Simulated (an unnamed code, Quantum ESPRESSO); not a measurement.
# Screening and band shifts of 1T-CaF2, 2 layers, AA' stacking, part 2 of 6

Aim: how 1T-CaF2, 2 layers, AA' stacking screens a field along its normal, and what the field does to its bands.

Quantum ESPRESSO 7.5; plane-wave DFT, LDA, GBRV ultrasoft pseudopotentials; geometry and cross-check by the unnamed code with PAW datasets.

So far: Set-up; Relaxation with the unnamed code.

### Step 3. SCF with pw.x: no field

The zero-field run is the reference. tefield and dipfield are on already, so that all runs share k-points and boundary.

Level of this step: plane-wave DFT, LDA, GBRV ultrasoft pseudopotentials (Quantum ESPRESSO 7.5).

The input, f0.in:

```
&control
  prefix = 'f0'
  outdir = './out'
  pseudo_dir = './pseudo'
  calculation = 'scf'
  tprnfor = .true.
  tefield = .true.
  dipfield = .true.
/
&system
  ibrav = 0
  nat = 6
  ntyp = 2
  ecutwfc = 40
  ecutrho = 200
  occupations = 'smearing'
  smearing = 'fd'
  degauss = 0.004
  edir = 3
  emaxpos = 0.97
  eopreg = 0.04
  eamp = 0.0
/
&electrons
  conv_thr = 1e-09
  mixing_beta = 0.4
  electron_maxstep = 120
  mixing_mode = 'plain'
/
ATOMIC_SPECIES
  F   18.9984  f_lda_v1.4.uspp.F.UPF
  Ca  40.0780  ca_lda_v1.uspp.F.UPF
CELL_PARAMETERS angstrom
  3.64120795174797 0.00000000000000 -0.00000000000000
  -1.82060397587398 3.15337858667564 -0.00000000000000
  -0.00000000000000 -0.00000000000000 23.97589045900000
ATOMIC_POSITIONS crystal
  F   0.666666666667 0.333333333333 0.384939142650
  Ca  -0.000000000000 -0.000000000000 0.424205067376
  F   0.333333333333 0.666666666667 0.462650780869
  F   0.666666666667 0.333333333333 0.537966941911
  Ca  0.333333333333 0.666666666667 0.575624563741
  F   0.000000000000 0.000000000000 0.614613503453
K_POINTS automatic
  12 12 1 0 0 0
```

On the command line:

```console
OMP_NUM_THREADS=1 mpirun -n 4 pw.x -nk 4 -in f0.in > f0.out
```

Output:

```text
Program PWSCF v.7.5 starts
[citation notice left out]

     Parallel version (MPI & OpenMP), running on       4 processor cores
     Number of MPI processes:                 4
     Threads/MPI process:                     1

     MPI processes distributed on     1 nodes
[...]
Current dimensions of program PWSCF are:
     Max number of different atomic species (ntypx) = 10
     Max number of k-points (npk) =  40000
     Max angular momentum in pseudopotentials (lmaxx) =  4
     Presently no symmetry can be used with electric field

     K-points division:     npool     =       4
     Subspace diagonalization in iterative solution of the eigenvalue problem:
     a serial algorithm will be used

     G-vector sticks info
     --------------------
     sticks:   dense  smooth     PW     G-vecs:    dense   smooth      PW
     Sum         649     511    163                88751    63309   11823

     Using Slab Decomposition

     bravais-lattice index     =            0
     lattice parameter (alat)  =       6.8809  a.u.
     unit-cell volume          =    1857.7743 (a.u.)^3
     number of atoms/cell      =            6
     number of atomic types    =            2
     number of electrons       =        48.00
     number of Kohn-Sham states=           29
     kinetic-energy cutoff     =      40.0000  Ry
     charge density cutoff     =     200.0000  Ry
     scf convergence threshold =      1.0E-09
     mixing beta               =       0.4000
     number of iterations used =            8  plain     mixing
     Exchange-correlation= SLA  PZ   NOGX NOGC
                           (   1   1   0   0   0   0   0)

     celldm(1)=   6.880886  celldm(2)=   0.000000  celldm(3)=   0.000000
     celldm(4)=   0.000000  celldm(5)=   0.000000  celldm(6)=   0.000000

     crystal axes: (cart. coord. in units of alat)
               a(1) = (   1.000000   0.000000  -0.000000 )
               a(2) = (  -0.500000   0.866025  -0.000000 )
               a(3) = (  -0.000000  -0.000000   6.584598 )

     reciprocal axes: (cart. coord. in units 2 pi/alat)
               b(1) = (  1.000000  0.577350  0.000000 )
               b(2) = (  0.000000  1.154701  0.000000 )
               b(3) = (  0.000000  0.000000  0.151870 )

     PseudoPot. # 1 for F  read from file:
     ./pseudo/f_lda_v1.4.uspp.F.UPF
     Pseudo is Ultrasoft, Zval =  7.0
     Generated by new atomic code, or converted to UPF format
     Using radial grid of  799 points,  4 beta functions with:
                l(1) =   0
                l(2) =   0
                l(3) =   1
                l(4) =   1
     Q(r) pseudized with  8 coefficients,  rinner =    0.950   0.950   0.950

     PseudoPot. # 2 for Ca read from file:
     ./pseudo/ca_lda_v1.uspp.F.UPF
     Pseudo is Ultrasoft + core correction, Zval = 10.0
     Generated by new atomic code, or converted to UPF format
     Using radial grid of  845 points,  6 beta functions with:
                l(1) =   0
                l(2) =   0
                l(3) =   1
                l(4) =   1
                l(5) =   2
                l(6) =   2
     Q(r) pseudized with  8 coefficients,  rinner =    1.500   1.500   1.500
                                                       1.500   1.500

     atomic species   valence    mass     pseudopotential
     F                 7.00    18.99840     F ( 1.00)
     Ca               10.00    40.07800     Ca( 1.00)

     No symmetry found

   Cartesian axes

     site n.     atom                  positions (alat units)
         1        F      tau(   1) = (   0.5000000   0.2886751   2.5346695  )
         2        Ca     tau(   2) = (   0.0000000  -0.0000000   2.7932198  )
         3        F      tau(   3) = (  -0.0000000   0.5773503   3.0463694  )
         4        F      tau(   4) = (   0.5000000   0.2886751   3.5422960  )
         5        Ca     tau(   5) = (  -0.0000000   0.5773503   3.7902563  )
         6        F      tau(   6) = (   0.0000000   0.0000000   4.0469828  )

     number of k points=    74  Fermi-Dirac smearing, width (Ry)=  0.0040
                       cart. coord. in units 2pi/alat
        k(    1) = (   0.0000000   0.0000000   0.0000000), wk =   0.0138889
        k(    2) = (   0.0000000   0.0962250   0.0000000), wk =   0.0277778
        k(    3) = (   0.0000000   0.1924501   0.0000000), wk =   0.0277778
        k(    4) = (   0.0000000   0.2886751   0.0000000), wk =   0.0277778
        k(    5) = (   0.0000000   0.3849002   0.0000000), wk =   0.0277778
        k(    6) = (   0.0000000   0.4811252   0.0000000), wk =   0.0277778
        k(    7) = (   0.0000000  -0.5773503   0.0000000), wk =   0.0138889
        k(    8) = (   0.0833333   0.0481125   0.0000000), wk =   0.0277778
        k(    9) = (   0.0833333   0.1443376   0.0000000), wk =   0.0277778
        k(   10) = (   0.0833333   0.2405626   0.0000000), wk =   0.0277778
[...]
k(   74) = (  -0.5000000  -0.8660254   0.0000000), wk =   0.0138889

     Dense  grid:    88751 G-vectors     FFT dimensions: (  32,  32, 216)

     Smooth grid:    63309 G-vectors     FFT dimensions: (  27,  27, 192)

     Initial potential from superposition of free atoms

     starting charge      47.9905, renormalised to      48.0000

     negative rho (up, down):  3.562E-04 0.000E+00

     Adding external electric field

     Computed dipole along edir(3) :
        Dipole               -0.0000 Ry au,         -0.0001 Debye
        Dipole field         -0.0000 Ry au,

        Potential amp.        0.0000 Ry
        Total length         43.4956 bohr

     Starting wfcs are   36 randomized atomic wfcs

     Self-consistent Calculation

     iteration #  1     ecut=    40.00 Ry     beta= 0.40
     Davidson diagonalization with overlap
     ethr =  1.00E-02,  avg # of iterations =  2.0

     negative rho (up, down):  5.726E-05 0.000E+00

     Adding external electric field

     Computed dipole along edir(3) :
        Dipole               -0.0347 Ry au,         -0.0882 Debye
        Dipole field         -0.0002 Ry au,

        Potential amp.        0.0204 Ry
        Total length         43.4956 bohr

     total energy              =    -344.91131054 Ry
     estimated scf accuracy    <       0.75919222 Ry

     iteration #  2     ecut=    40.00 Ry     beta= 0.40
[...]
negative rho (up, down):  1.608E-04 0.000E+00

[...]
Dipole               -0.0632 Ry au,         -0.1607 Debye
[...]
total energy              =    -345.09532164 Ry
     estimated scf accuracy    <       0.01607021 Ry

     iteration #  4     ecut=    40.00 Ry     beta= 0.40
[...]
negative rho (up, down):  2.023E-04 0.000E+00

[...]
Dipole               -0.0599 Ry au,         -0.1523 Debye
[...]
total energy              =    -345.09663980 Ry
     estimated scf accuracy    <       0.00472277 Ry

     iteration #  5     ecut=    40.00 Ry     beta= 0.40
[...]
negative rho (up, down):  2.459E-04 0.000E+00

[...]
Dipole               -0.0563 Ry au,         -0.1432 Debye
[...]
total energy              =    -345.09761219 Ry
     estimated scf accuracy    <       0.00010920 Ry

     iteration #  6     ecut=    40.00 Ry     beta= 0.40
[...]
negative rho (up, down):  2.712E-04 0.000E+00

[...]
Dipole               -0.0579 Ry au,         -0.1472 Debye
[...]
total energy              =    -345.09757304 Ry
     estimated scf accuracy    <       0.00018558 Ry

     iteration #  7     ecut=    40.00 Ry     beta= 0.40
[...]
negative rho (up, down):  2.865E-04 0.000E+00

[...]
Dipole               -0.0579 Ry au,         -0.1471 Debye
[...]
total energy              =    -345.09761762 Ry
     estimated scf accuracy    <       0.00000346 Ry

     iteration #  8     ecut=    40.00 Ry     beta= 0.40
[...]
negative rho (up, down):  2.952E-04 0.000E+00

[...]
Dipole               -0.0577 Ry au,         -0.1466 Debye
[...]
total energy              =    -345.09761859 Ry
     estimated scf accuracy    <       0.00000014 Ry

     iteration #  9     ecut=    40.00 Ry     beta= 0.40
[...]
negative rho (up, down):  3.005E-04 0.000E+00

[...]
Dipole               -0.0577 Ry au,         -0.1468 Debye
[...]
total energy              =    -345.09761855 Ry
     estimated scf accuracy    <       0.00000020 Ry

     iteration # 10     ecut=    40.00 Ry     beta= 0.40
[...]
negative rho (up, down):  3.036E-04 0.000E+00

[...]
Dipole               -0.0578 Ry au,         -0.1468 Debye
[...]
total energy              =    -345.09761861 Ry
     estimated scf accuracy    <       0.00000003 Ry

     iteration # 11     ecut=    40.00 Ry     beta= 0.40
[...]
negative rho (up, down):  3.054E-04 0.000E+00

[...]
Dipole               -0.0578 Ry au,         -0.1468 Debye
[...]
total energy              =    -345.09761861 Ry
     estimated scf accuracy    <          3.7E-09 Ry

     iteration # 12     ecut=    40.00 Ry     beta= 0.40
[...]
negative rho (up, down):  3.082E-04 0.000E+00

[...]
Dipole               -0.0578 Ry au,         -0.1468 Debye
[...]
End of self-consistent calculation

          k = 0.0000 0.0000 0.0000 (  7783 PWs)   bands (ev):

   -41.3241 -40.7448 -25.0082 -24.6602 -24.3373 -24.1687 -22.4615 -22.4615
   -22.1525 -21.9001 -21.9001 -21.5636  -7.3211  -7.2912  -7.2912  -6.8004
    -6.8004  -6.6033  -6.0683  -6.0446  -6.0446  -5.5356  -5.5356  -5.4688
     1.2557   2.1339   3.0374   3.3772   3.4325

          k = 0.0000 0.0962 0.0000 (  7830 PWs)   bands (ev):

   -41.3211 -40.7417 -25.0180 -24.6821 -24.3665 -24.1846 -22.4673 -22.4085
   -22.1775 -21.9062 -21.8461 -21.5883  -7.3583  -7.2662  -7.2530  -6.7731
    -6.7695  -6.6037  -6.0921  -6.0649  -6.0611  -5.5773  -5.5535  -5.4321
     1.4005   2.2398   3.0900   3.3027   3.4287

          k = 0.0000 0.1925 0.0000 (  7900 PWs)   bands (ev):

   -41.3129 -40.7333 -25.0676 -24.7133 -24.4672 -24.1880 -22.4833 -22.3234
   -22.1987 -21.9226 -21.7474 -21.6178  -7.3899  -7.2268  -7.1971  -6.7226
    -6.6842  -6.6180  -6.1857  -6.1180  -6.0485  -5.6045  -5.6042  -5.3868
     1.7764   2.5319   3.0887   3.2260   3.5727

          k = 0.0000 0.2887 0.0000 (  7918 PWs)   bands (ev):

   -41.3016 -40.7217 -25.1709 -24.7197 -24.5941 -24.1582 -22.5050 -22.4019
   -22.0593 -21.9449 -21.8057 -21.4825  -7.4111  -7.2752  -7.1002  -6.7124
    -6.5880  -6.5682  -6.2911  -6.1816  -5.9772  -5.6821  -5.5811  -5.3614
     2.2244   2.8517   3.0500   3.2452   3.7755

          k = 0.0000 0.3849 0.0000 (  7960 PWs)   bands (ev):

   -41.2903 -40.7101 -25.2863 -24.7920 -24.6139 -24.1154 -22.5266 -22.5149
   -21.9670 -21.9631 -21.8517 -21.3214  -7.5108  -7.3275  -6.9982  -6.6963
    -6.5782  -6.4731  -6.2446  -6.2072  -5.9163  -5.7782  -5.5672  -5.3486
     2.5049   2.8403   3.2498   3.5255   3.9886

          k = 0.0000 0.4811 0.0000 (  7964 PWs)   bands (ev):

   -41.2821 -40.7016 -25.3704 -24.8785 -24.5771 -24.0797 -22.6027 -22.5423
   -22.0229 -21.9831 -21.7661 -21.2085  -7.6403  -7.3586  -6.9175  -6.6833
    -6.5212  -6.4583  -6.1378  -6.1295  -5.9458  -5.8859  -5.5271  -5.3671
     2.5579   2.8057   3.4282   3.7371   4.1523

[...]
the Fermi energy is    -1.0699 ev

!    total energy              =    -345.09761861 Ry
     estimated scf accuracy    <          1.4E-10 Ry
     smearing contrib. (-TS)   =       0.00000000 Ry
     internal energy E=F+TS    =    -345.09761861 Ry

     The total energy is F=E-TS. E is the sum of the following terms:
     one-electron contribution =   -2850.56098376 Ry
     hartree contribution      =    1434.41005335 Ry
     xc contribution           =     -60.35274062 Ry
     ewald contribution        =    1131.40602986 Ry
     electric field correction =       0.00002256 Ry

     convergence has been achieved in  12 iterations

     negative rho (up, down):  3.082E-04 0.000E+00

     Forces acting on atoms (cartesian axes, Ry/au):

     atom    1 type  1   force =     0.00000001   -0.00000000    0.01806391
     atom    2 type  2   force =    -0.00000000   -0.00000002    0.00037827
     atom    3 type  1   force =     0.00000000   -0.00000001   -0.00697403
     atom    4 type  1   force =     0.00000002   -0.00000001    0.00961177
     atom    5 type  2   force =    -0.00000002    0.00000005   -0.00301830
     atom    6 type  1   force =    -0.00000001   -0.00000001   -0.01806161

     Total force =     0.028334     Total SCF correction =     0.000006

[...]
=------------------------------------------------------------------------------=
   JOB DONE.
=------------------------------------------------------------------------------=
[key lines of the parts left out:]
Dipole field         -0.0004 Ry au,
```

Read from the output:

```
free energy                          : -4695.2923 eV
Fermi energy                         : -1.070 eV
dipole along the normal              : -0.03056 e·Å
valence top, on the run's zero       : -5.343 eV
conduction bottom, on the run's zero : 1.256 eV
gap by band count                    : 6.599 eV
```

The run needed 12 iterations to bring the estimated error under 1e-09 Ry; the largest force on any atom, held or free, is 0.46 eV/Å.

### Step 4. Electrostatic potential

plot_num = 11 writes the bare and Hartree potential. It leaves out exchange and correlation, which fade slowly, so it flattens close to the surface.

The input, f0.pot.in:

```
&inputpp
  prefix = 'f0'
  outdir = './out'
  filplot = 'f0.pot.dat'
  plot_num = 11
/
```

On the command line:

```console
OMP_NUM_THREADS=1 mpirun -n 4 pp.x -in f0.pot.in > f0.pot.out
```

Read from the output:

- slope of the potential above: 1.06e-5 eV/Å
- upper vacuum line continued to the top atoms, over the valence top: 9.113 eV
- slope of the potential below: -1.05e-5 eV/Å
- lower vacuum line continued to the bottom atoms, over the valence top: 8.631 eV
- vacuum level at the upper face over the valence top of the mesh: 9.113 eV
- vacuum level at the lower face over the valence top of the mesh: 8.631 eV

The vacuum is flat to 0.1 meV/Å, so its level is well defined. Inside the slab the curve depends on the local part of the pseudopotentials; only the vacuum level has a meaning of its own.

[end of part 2 of 6]

[Logs are printed without paths, hosts, clocks, repeated set-up lines and the standing remarks that a program may print on its own settings, such as how far it seeks lower states.]

[Hosts, paths, dates, database ids (printed as entryN), source tags and the programs' standing remarks are cut or masked in the printed files.]

[Maps of the electrostatic potential energy from the unnamed code leave out the sawtooth potential of an applied field or a dipole correction, so their vacuum need not be flat; planar profiles and work functions include it.]
